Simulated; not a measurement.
# Simulated STM of Pb(322), part 2 of 3

Wanted: filled- and empty-state images of Pb(322).

Plane-wave DFT, r2SCAN, built-in PAW (the session's first sound run).

So far, work function, upper face (eV): step 2 (relaxing the slab) 3.83.

**3. Images and spectra**

This step: plane-wave DFT, r2SCAN, built-in PAW; Tersoff-Hamann images.

In the Tersoff-Hamann model the current follows the density of the states between the Fermi level and the bias, at the tip's place. That density is a faint tail, so the mesh is dense, empty bands are added and converged tightly, and narrow windows give the spectrum.

input.yaml reads:

```yaml
crystal:
  lattice:
    - [3.50017857, 0.0, 0.0]
    - [0.0, 14.43160594, 0.0]
    - [0.0, 0.0, 25.4038594075]
  atoms:
    - { symbol: Pb, position: [0.5, 0.38235294, 0.3345948292] }
    - { symbol: Pb, position: [0.0, 0.17647059, 0.3582241393] }
    - { symbol: Pb, position: [0.5, 0.97058824, 0.3818534494] }
    - { symbol: Pb, position: [0.0, 0.76470588, 0.4054827596] }
    - { symbol: Pb, position: [0.5, 0.55882353, 0.4291120697] }
    - { symbol: Pb, position: [0.0, 0.3514183234, 0.4472514003] }
    - { symbol: Pb, position: [0.5, 0.1438638712, 0.4731490831] }
    - { symbol: Pb, position: [0.0, 0.9359654613, 0.4956980394] }
    - { symbol: Pb, position: [0.5, 0.7295028648, 0.5221390372] }
    - { symbol: Pb, position: [0.0, 0.5219372821, 0.5473374983] }
    - { symbol: Pb, position: [0.5, 0.3213789298, 0.5723166253] }
    - { symbol: Pb, position: [0.0, 0.1090561633, 0.5875269149] }
    - { symbol: Pb, position: [0.5, 0.9017266011, 0.6081544582] }
    - { symbol: Pb, position: [0.0, 0.6862769189, 0.6410367441] }
    - { symbol: Pb, position: [0.5, 0.4946731633, 0.6607892119] }
kpoints:
  mp_grid: { grid: [18, 4, 1] }
hamiltonian:
  xc: r2scan
scf:
  occupations: { method: fermi_dirac, width: 0.05 }
  convergence: { dr2_threshold: 1.0e-09 }
  n_extra_bands: 30
efield:
  axis: 3
  dipole_correction: true
  ramp_position: 0.97
  ramp_width: 0.06
output:
  band_densities:
    - { e_range: [-0.05, 0] }
    - { e_range: [-0.4, 0] }
    - { e_range: [-1.2, 0] }
    - { e_range: [0, 0.05] }
    - { e_range: [0, 0.4] }
    - { e_range: [0, 1.2] }
    - { e_range: [-2.0, -1.8] }
    - { e_range: [-1.8, -1.6] }
    - { e_range: [-1.6, -1.4] }
    - { e_range: [-1.4, -1.2] }
    - { e_range: [-1.2, -1.0] }
    - { e_range: [-1.0, -0.8] }
    - { e_range: [-0.8, -0.6] }
    - { e_range: [-0.6, -0.4] }
    - { e_range: [-0.4, -0.2] }
    - { e_range: [-0.2, 0.0] }
    - { e_range: [0.0, 0.2] }
    - { e_range: [0.2, 0.4] }
    - { e_range: [0.4, 0.6] }
    - { e_range: [0.6, 0.8] }
    - { e_range: [0.8, 1.0] }
    - { e_range: [1.0, 1.2] }
    - { e_range: [1.2, 1.4] }
    - { e_range: [1.4, 1.6] }
    - { e_range: [1.6, 1.8] }
    - { e_range: [1.8, 2.0] }
  band_residual_tolerance: 0.0001
  dos: { projected: true, e_range: [-5, 4] }
  write_potential: true
  write_density: true
  volumetric_format: npy
```

Command:

```
dft run input.yaml --threads 4 --pin off --max-ram 12288MiB --backend cpu --events-out ev --progress --plain --runs-dir out
```

Numbers of over 12 decimals in the logs are rounded to 6 here.

What it wrote:

```text
[...]
Crystal: 15 atoms, lattice volume = 1283.230 Å³
Basis set: ecut = 500 eV, 32621 PW (Γ), exchange–correlation on 108×432×768 points (64 copies of the dense FFT grid, shifted against one another)
Bands: 135, of which v1, the nominal top of the filled ones, is band 105 counted from 1 (104 counted from 0)
Symmetry: 2 space group operations
[...]
k-points: 30 of 72 (time reversal used)
[...]
SCF iter   1: F=—  HF=-178810.532295 eV  |F-HF|=—  |Δ(HF+E_count)|=         —  Δρ=4.17e-3  dr2=1.94e-1  dr2_τ=1.55e-2  ethr=1.77e-3  p=-0.002 e·Å  D=-3.31e-4 V/Å  ΔV_dip=0.01 eV  dr2_dipole=3.84e-6  V_vac-E_F(+/−)=3.78/3.77 eV  ⟨swp⟩=6.4  Hψ=16219  notcnv=0  defer=347
[...]
SCF iter  15: F=-178810.540443 eV  HF=-178810.540443 eV  |F-HF|=4.37e-10  |Δ(HF+E_count)|=  1.46e-10  Δρ=5.03e-8  dr2=6.96e-10  dr2_τ=1.41e-12  ethr=1.00e-12  p=-0.001 e·Å  D=-1.42e-4 V/Å  ΔV_dip=0.00 eV  dr2_dipole=2.53e-14  V_vac-E_F(+/−)=3.82/3.81 eV  ⟨swp⟩=6.4  Hψ=8031  notcnv=0
SCF 1 converged in 15 iterations: F = -178810.540443 eV  dr2 = 6.96e-10
[...]
NSCF: frozen V_eff on 1 k-points
[...]
SCF converged after 15 iterations
an eigenvalue changed by more than its tolerance at an iteration that met the thresholds in force, so the SCF went on 2 times, its first undamped step at iteration 11: the last check found none over its tolerance
Free energy (F): -178810.540443 eV
[...]
Internal energy: -178810.466221 eV  (E = F + TS)
E sigma→0 (E₀):  -178810.503332 eV
Entropy (-TS):   -0.074222 eV (-4.948 meV/atom)
Fermi energy:    1.406831 eV
Dipole field:    D = -0.000142 V/Å  (p = -0.001005 e·Å, saw-weighted, corrected)
Work function:   Φ+ = 3.8177 eV   Φ− = 3.8141 eV
[...]
--- Band table (eV; the first three rows and the last of 30) ---
  k-point 0: bands = [... 101 lower, 1.2971, 1.7188, 2.0719, 2.8722, 2.9286, 3.2165, 3.3077, 3.9021, ... 26 higher]
  k-point 1: bands = [... 101 lower, 1.4506, 1.6335, 1.9463, 2.3249, 2.4897, 3.1875, 3.4422, 3.4954, ... 26 higher]
  k-point 2: bands = [... 101 lower, 1.3991, 1.6073, 1.8492, 1.8919, 2.1581, 2.4455, 3.4826, 3.5523, ... 26 higher]
  k-point 29: bands = [... 101 lower, -0.3825, -0.2981, -0.2283, 0.1385, 0.5287, 0.8014, 1.9213, 1.9365, ... 26 higher]
--- Band densities, each state counted as filled ---
  window                                       electrons  max residual (eV)  cut levels
  e_range: [-0.05, 0]                           0.472222             4.7e-6           0
  e_range: [-0.4, 0]                            3.222222             4.7e-6           0
  e_range: [-1.2, 0]                            9.305556             4.7e-6           0
  e_range: [0, 0.05]                            0.694444             4.8e-6           0
  e_range: [0, 0.4]                             3.777778             5.2e-6           0
  e_range: [0, 1.2]                             9.944444             7.2e-6           0
  e_range: [-2, -1.8]                           2.861111             1.2e-6           0
  e_range: [-1.8, -1.6]                         2.277778             1.3e-6           0
  e_range: [-1.6, -1.4]                         1.194444             1.3e-6           0
  e_range: [-1.4, -1.2]                         1.250000             1.2e-6           0
  e_range: [-1.2, -1]                           0.833333             1.5e-6           0
  e_range: [-1, -0.8]                           2.111111             1.6e-6           0
  e_range: [-0.8, -0.6]                         1.666667             1.8e-6           0
  e_range: [-0.6, -0.4]                         1.472222             1.5e-6           0
  e_range: [-0.4, -0.2]                         1.972222             1.7e-6           0
  e_range: [-0.2, 0]                            1.250000             4.7e-6           0
  e_range: [0, 0.2]                             2.083333             5.0e-6           0
  e_range: [0.2, 0.4]                           1.694444             5.2e-6           0
  e_range: [0.4, 0.6]                           1.500000             6.8e-6           0
  e_range: [0.6, 0.8]                           1.138889             6.5e-6           0
  e_range: [0.8, 1]                             1.805556             7.2e-6           0
  e_range: [1, 1.2]                             1.722222             7.0e-6           0
  e_range: [1.2, 1.4]                           2.166667             6.1e-6           0
  e_range: [1.4, 1.6]                           2.833333             6.2e-6           0
  e_range: [1.6, 1.8]                           1.583333             6.8e-6           0
  e_range: [1.8, 2]                             2.250000             7.8e-6           0
```

The job ended after 11 min (4 threads of Intel Xeon Platinum 8488C (Sapphire Rapids), shared host; peak memory 10 GiB; 42 min of CPU time).

Numbers from this step:

```yaml
energy_at_zero_smearing: -178810.5033 eV
work_function_upper_face: 3.818 eV
dipole_along_the_normal: -0.001005 e·Å
decay_constant_at_minus_0p05_v: 1.082 Å⁻¹
decay_constant_at_minus_0p4_v: 1.110 Å⁻¹
decay_constant_at_minus_1p2_v: 1.139 Å⁻¹
decay_constant_at_plus_0p05_v: 1.088 Å⁻¹
decay_constant_at_plus_0p4_v: 1.076 Å⁻¹
decay_constant_at_plus_1p2_v: 0.9951 Å⁻¹
```

Tip height over the top atom over a1 and a2. Constant current at the density 9.653e-05 e/Å^3, sample bias +1.2 V.

Values in Å, 12 rows by 16 columns, each cell a mean:
```
2.74 2.74 2.74 2.75 2.76 2.77 2.77 2.77 2.78 2.77 2.77 2.76 2.76 2.75 2.74 2.74
3.03 3.03 3.03 3.03 3.02 3.02 3.02 3.02 3.02 3.02 3.02 3.02 3.03 3.03 3.03 3.03
3.39 3.39 3.38 3.37 3.35 3.34 3.32 3.32 3.31 3.32 3.33 3.34 3.36 3.37 3.38 3.39
3.62 3.61 3.60 3.59 3.57 3.56 3.54 3.53 3.53 3.54 3.55 3.56 3.58 3.60 3.61 3.62
3.78 3.78 3.78 3.78 3.77 3.77 3.77 3.77 3.77 3.77 3.77 3.77 3.77 3.78 3.78 3.78
3.99 3.99 4.00 4.00 4.01 4.02 4.03 4.03 4.03 4.03 4.03 4.02 4.01 4.00 3.99 3.99
3.97 3.97 3.98 3.99 4.00 4.01 4.02 4.02 4.02 4.02 4.02 4.01 4.00 3.99 3.98 3.97
3.57 3.58 3.58 3.59 3.61 3.62 3.63 3.63 3.63 3.63 3.62 3.61 3.60 3.59 3.58 3.57
2.73 2.74 2.74 2.75 2.76 2.77 2.78 2.78 2.78 2.78 2.78 2.77 2.76 2.75 2.74 2.74
2.29 2.29 2.28 2.27 2.27 2.26 2.25 2.25 2.25 2.25 2.25 2.26 2.27 2.28 2.28 2.29
2.34 2.34 2.33 2.32 2.32 2.31 2.30 2.29 2.29 2.29 2.30 2.31 2.32 2.33 2.34 2.34
2.48 2.48 2.48 2.48 2.49 2.49 2.49 2.49 2.50 2.49 2.49 2.49 2.49 2.48 2.48 2.48
```
Columns: a1 from 0 to 0.963; rows upwards: a2 from 0 to 0.963.

Tip height over the top atom over a1 and a2. Constant current at the density 3.118e-06 e/Å^3, sample bias -0.05 V.

Ten even steps from '0' (2.24 Å) to '9' (3.95 Å):
```
555555555566666666555555555
666666666666666666666666666
666666666666666666666666666
777777777777777777777777777
777777777777777777777777777
888888888877777777888888888
888888888888888888888888888
888888888888888888888888888
888888888888888888888888888
888889999999999999999998888
889999999999999999999999998
999999999999999999999999999
999999999999999999999999999
888889999999999999999998888
778888888888999988888888887
666667777777777777777776666
444444555555555555555544444
111111122222222222222111111
000000000000000000000000000
000000000000000000000000000
222111111111111111111111122
222222222222222222222222222
333333333333333333333333333
444444444444444444444444444
444444444444444444444444444
555555555555555555555555555
555555555555555555555555555
```
Columns: a1 from 0 to 0.963; rows upwards: a2 from 0 to 0.963.

Tip height over the top atom over a1 and a2. Constant current at the density 1.797e-05 e/Å^3, sample bias -0.4 V.

Ten even steps from '0' (2.56 Å) to '9' (4.01 Å):
```
333333333333333333333333333
333333333444444444433333333
444444444444444444444444444
444444444444444444444444444
555555555555555555555555555
666666655555555555555666666
666666666666666666666666666
777777766666666666666777777
777777777777777777777777777
777777788888888888888777777
888888888888888888888888888
888899999999999999999999888
999999999999999999999999999
999999999999999999999999999
888888999999999999999988888
777777888888888888888877777
666666666666666666666666666
444444444444444444444444444
111111122222222222222111111
000000000000000000000000000
000000000000000000000000000
000000000000000000000000000
000000000000000000000000000
111111111111111111111111111
111111111111111111111111111
222222222222222222222222222
333333333333333333333333333
```
Columns: a1 from 0 to 0.963; rows upwards: a2 from 0 to 0.963.

Tip height over the top atom over a1 and a2. Constant current at the density 5.509e-05 e/Å^3, sample bias -1.2 V.

Ten even steps from '_' (2.21 Å) to '@' (4.05 Å):
```
::::::::::::::::::::::::::::::::::::::::::::::::::::::
------------------------------------------------------
------------------------------------------------------
======================================================
++++++++++++++++++++++++++++++++++++++++++++++++++++++
******************************************************
################************************##############
######################################################
%%%%%%%%%%%%%%%%%%%%%%%%%%%%%%%%%%%%%%%%%%%%%%%%%%%%%%
%%%%%%%%%%%%%%%%%%%%@@@@@@@@@@@@@@@@%%%%%%%%%%%%%%%%%%
@@@@@@@@@@@@@@@@@@@@@@@@@@@@@@@@@@@@@@@@@@@@@@@@@@@@@@
@@@@@@@@@@@@@@@@@@@@@@@@@@@@@@@@@@@@@@@@@@@@@@@@@@@@@@
@@@@@@@@@@@@@@@@@@@@@@@@@@@@@@@@@@@@@@@@@@@@@@@@@@@@@@
@@@@@@@@@@@@@@@@@@@@@@@@@@@@@@@@@@@@@@@@@@@@@@@@@@@@@@
%%%%%%%%%%%%%%%%@@@@@@@@@@@@@@@@@@@@@@@@%%%%%%%%%%%%%%
################%%%%%%%%%%%%%%%%%%%%%%%%##############
******************************************************
======================================================
::::::::::::::::::::::::::::::::::::::::::::::::::::::
________________________........______________________
______________________________________________________
______________________________________________________
______________________________________________________
______________________________________________________
......................................................
......................................................
::::::::::::::::::::::::::::::::::::::::::::::::::::::
```
Columns: a1 from 0 to 0.963; rows upwards: a2 from 0 to 0.963.

Density over a1 and a2. Constant height 3.5 Å over the top atom, sample bias -1.2 V.

Values in units of 1e-4 e/Å³, 12 rows by 16 columns, each cell a mean:
```
0.1 0.1 0.1 0.1 0.1 0.1 0.1 0.1 0.1 0.1 0.1 0.1 0.1 0.1 0.1 0.1
0.2 0.2 0.2 0.2 0.2 0.2 0.2 0.2 0.2 0.2 0.2 0.2 0.2 0.2 0.2 0.2
0.5 0.5 0.4 0.4 0.4 0.4 0.4 0.4 0.4 0.4 0.4 0.4 0.4 0.4 0.4 0.5
0.8 0.8 0.8 0.8 0.8 0.8 0.8 0.8 0.8 0.8 0.8 0.8 0.8 0.8 0.8 0.8
1.3 1.3 1.3 1.4 1.4 1.5 1.5 1.5 1.5 1.5 1.5 1.4 1.4 1.4 1.3 1.3
1.5 1.6 1.6 1.7 1.8 1.9 2.0 2.0 2.0 2.0 1.9 1.9 1.8 1.7 1.6 1.6
1.0 1.0 1.1 1.1 1.2 1.3 1.3 1.4 1.4 1.3 1.3 1.2 1.2 1.1 1.1 1.0
0.3 0.3 0.4 0.4 0.4 0.4 0.4 0.4 0.4 0.4 0.4 0.4 0.4 0.4 0.4 0.3
0.1 0.1 0.1 0.1 0.1 0.1 0.1 0.1 0.1 0.1 0.1 0.1 0.1 0.1 0.1 0.1
0.0 0.0 0.0 0.0 0.0 0.0 0.0 0.0 0.0 0.0 0.0 0.0 0.0 0.0 0.0 0.0
0.1 0.1 0.1 0.1 0.1 0.1 0.1 0.1 0.1 0.1 0.1 0.1 0.1 0.1 0.1 0.1
0.1 0.1 0.1 0.1 0.1 0.1 0.1 0.1 0.1 0.1 0.1 0.1 0.1 0.1 0.1 0.1
```
Columns: a1 from 0 to 0.963; rows upwards: a2 from 0 to 0.963.

The local density of states 4 A over the top atom by energy, zero at the Fermi level; values in e/(Å³ eV):

```csv
energy (eV),mean over the cell,over Pb (atom 15)
-1.90,5.7e-6,2.2e-5
-1.70,5.0e-6,1.9e-5
-1.50,2.5e-6,9.7e-6
-1.30,2.2e-6,8.5e-6
-1.10,2.2e-6,8.0e-6
-0.90,2.1e-5,7.5e-5
-0.70,2.2e-5,8.1e-5
-0.50,1.3e-5,4.1e-5
-0.30,1.7e-5,5.9e-5
-0.10,1.3e-5,3.4e-5
-0.03,2.1e-5,5.4e-5
0.03,2.4e-5,4.0e-5
0.10,2.4e-5,5.6e-5
0.30,2.3e-5,8.1e-5
0.50,4.0e-5,1.2e-4
0.70,2.3e-5,9.2e-5
0.90,2.4e-5,7.8e-5
1.10,4.5e-5,1.5e-4
1.30,5.6e-5,1.5e-4
1.50,9.2e-5,2.6e-4
1.70,5.0e-5,1.2e-4
1.90,1.1e-4,3.2e-4
```

States from -0.4 to 0 eV. Planar mean of the window's density against height over the top atom:

```csv
height over the top atom (Å),planar mean of the window's density (e/Å³)
1.50,0.00112
1.75,7.1e-4
2.00,4.4e-4
2.25,2.6e-4
2.50,1.6e-4
2.75,9.2e-5
3.00,5.4e-5
3.25,3.1e-5
3.50,1.8e-5
3.75,1.0e-5
4.00,5.9e-6
4.25,3.4e-6
4.50,1.9e-6
4.75,1.1e-6
5.00,6.4e-7
5.25,3.7e-7
5.50,2.1e-7
5.75,1.2e-7
6.00,7.0e-8
6.25,4.0e-8
6.50,2.3e-8
6.75,1.4e-8
7.00,7.9e-9
```

Projected DOS per atom over height of the atomic layer and energy from the Fermi level. Layers: Pb Pb Pb Pb Pb Pb Pb Pb Pb Pb Pb2 Pb Pb Pb from below.

Ten even steps from '0' (0.00 states/eV) to '9' (1.03 states/eV), each cell a mean:
```
45555565655555
66657765676667
97545865685577
77666767676667
97896678767888
66775566646766
78776654657787
65556332335555
64544222235646
86775343437656
64556434336545
86454544444567
54343433333345
45444454444455
78777777778777
57877889887886
34555666665544
22223333332222
01111122211111
00000000000000
00000000000000
00000000000000
```
Columns: height of the atomic layer (Å) from 8.5 to 16.8 (not evenly spaced); rows upwards: energy from the Fermi level (eV) from -4.97 to 3.92.

Band density in the cb plane at fractional x = 0.500, with atoms of Pb within 0.2 Å of it.

Values in units of 1e-3 Å⁻³, 13 rows by 16 columns, each cell a mean:
```
0.0 0.3 1.7 2.4 2.3 2.5 0.5 0.4 1.6 1.1 1.7 1.2 0.2 0.0 0.0 0.0
0.0 0.2 1.0 1.6 0.9 0.6 0.2 0.8 2.8 2.3 1.5 1.1 0.2 0.0 0.0 0.0
0.0 0.1 0.4 0.9 0.6 0.5 0.5 0.9 1.3 1.2 0.7 0.6 0.2 0.0 0.0 0.0
0.0 0.1 0.3 0.8 0.7 0.5 0.7 1.0 1.1 0.4 0.5 0.6 0.3 0.1 0.0 0.0
0.0 0.0 0.2 0.9 1.6 0.9 1.0 1.3 1.0 0.3 0.3 0.5 0.3 0.1 0.0 0.0
0.0 0.0 0.3 1.2 1.8 1.8 1.8 0.4 0.3 0.5 0.7 1.1 0.9 0.2 0.0 0.0
0.0 0.1 0.4 1.1 0.9 1.2 1.6 0.4 0.5 0.9 1.0 1.3 1.3 0.2 0.0 0.0
0.1 0.7 0.9 1.4 1.3 0.7 0.4 0.7 1.0 0.9 1.1 0.6 0.4 0.1 0.0 0.0
0.2 1.2 1.6 1.1 1.1 0.5 0.2 1.8 1.9 1.5 1.3 0.3 0.0 0.0 0.0 0.0
0.1 0.5 0.9 0.6 0.4 0.4 0.8 1.4 1.1 1.5 1.3 0.3 0.0 0.0 0.0 0.0
0.1 0.3 0.6 0.4 0.3 1.0 1.5 1.4 0.6 1.1 1.1 0.4 0.1 0.0 0.0 0.0
0.1 0.3 0.7 0.6 0.6 1.3 0.9 0.6 0.7 1.0 1.2 0.5 0.1 0.0 0.0 0.0
0.0 0.3 1.1 1.0 2.2 2.6 1.0 0.2 0.5 0.7 1.2 0.6 0.1 0.0 0.0 0.0
```
Columns run along c (16.0 Å, from fractional 0.23 to 0.86 of the cell), rows up along b (14.4 Å). Atoms in or near the plane, at fractional coordinates: Pb at (0.33, 0.38), Pb at (0.38, 0.97), Pb at (0.43, 0.56), Pb at (0.47, 0.14), Pb at (0.52, 0.73), Pb at (0.57, 0.32), Pb at (0.61, 0.90), Pb at (0.66, 0.49).

Band density in the cb plane at fractional x = 0.500, with atoms of Pb within 0.2 Å of it.

Values in units of 1e-2 Å⁻³, 13 rows by 16 columns, each cell a mean:
```
0.0 0.1 0.8 1.1 1.1 1.2 0.4 0.4 0.8 0.7 0.9 0.6 0.1 0.0 0.0 0.0
0.0 0.1 0.4 0.7 0.7 0.5 0.3 0.5 1.3 1.1 0.9 0.6 0.1 0.0 0.0 0.0
0.0 0.0 0.2 0.5 0.5 0.4 0.4 0.6 0.8 0.7 0.4 0.3 0.1 0.0 0.0 0.0
0.0 0.0 0.1 0.5 0.6 0.4 0.5 0.8 0.7 0.3 0.2 0.3 0.1 0.0 0.0 0.0
0.0 0.0 0.1 0.5 0.9 0.6 0.7 0.9 0.6 0.2 0.4 0.5 0.2 0.0 0.0 0.0
0.0 0.0 0.1 0.6 0.9 1.2 1.3 0.5 0.3 0.4 0.8 0.9 0.6 0.1 0.0 0.0
0.0 0.2 0.5 0.8 0.7 0.8 1.0 0.3 0.4 0.9 0.9 1.1 0.9 0.2 0.0 0.0
0.1 0.6 0.9 1.0 0.9 0.5 0.3 0.5 0.9 0.8 0.9 0.7 0.4 0.1 0.0 0.0
0.1 0.7 1.0 0.8 0.8 0.4 0.4 1.3 1.3 0.9 0.8 0.3 0.1 0.0 0.0 0.0
0.0 0.3 0.6 0.6 0.3 0.3 0.5 0.8 0.8 0.9 0.7 0.2 0.0 0.0 0.0 0.0
0.0 0.1 0.3 0.3 0.2 0.6 0.8 0.5 0.3 0.7 0.5 0.2 0.0 0.0 0.0 0.0
0.0 0.1 0.3 0.3 0.4 0.7 0.6 0.3 0.5 0.7 0.6 0.2 0.0 0.0 0.0 0.0
0.0 0.1 0.5 0.7 1.0 1.2 0.5 0.2 0.4 0.5 0.6 0.3 0.1 0.0 0.0 0.0
```
Columns run along c (16.0 Å, from fractional 0.23 to 0.86 of the cell), rows up along b (14.4 Å). Atoms in or near the plane, at fractional coordinates: Pb at (0.33, 0.38), Pb at (0.38, 0.97), Pb at (0.43, 0.56), Pb at (0.47, 0.14), Pb at (0.52, 0.73), Pb at (0.57, 0.32), Pb at (0.61, 0.90), Pb at (0.66, 0.49).

[end of part 2 of 3]

[Logs are printed without paths, hosts, clocks, repeated set-up lines and the standing remarks that a program may print on its own settings, such as how far it seeks lower states.]

[Hosts, paths, dates, database ids (printed as entryN), source tags and the programs' standing remarks are cut or masked in the printed files.]
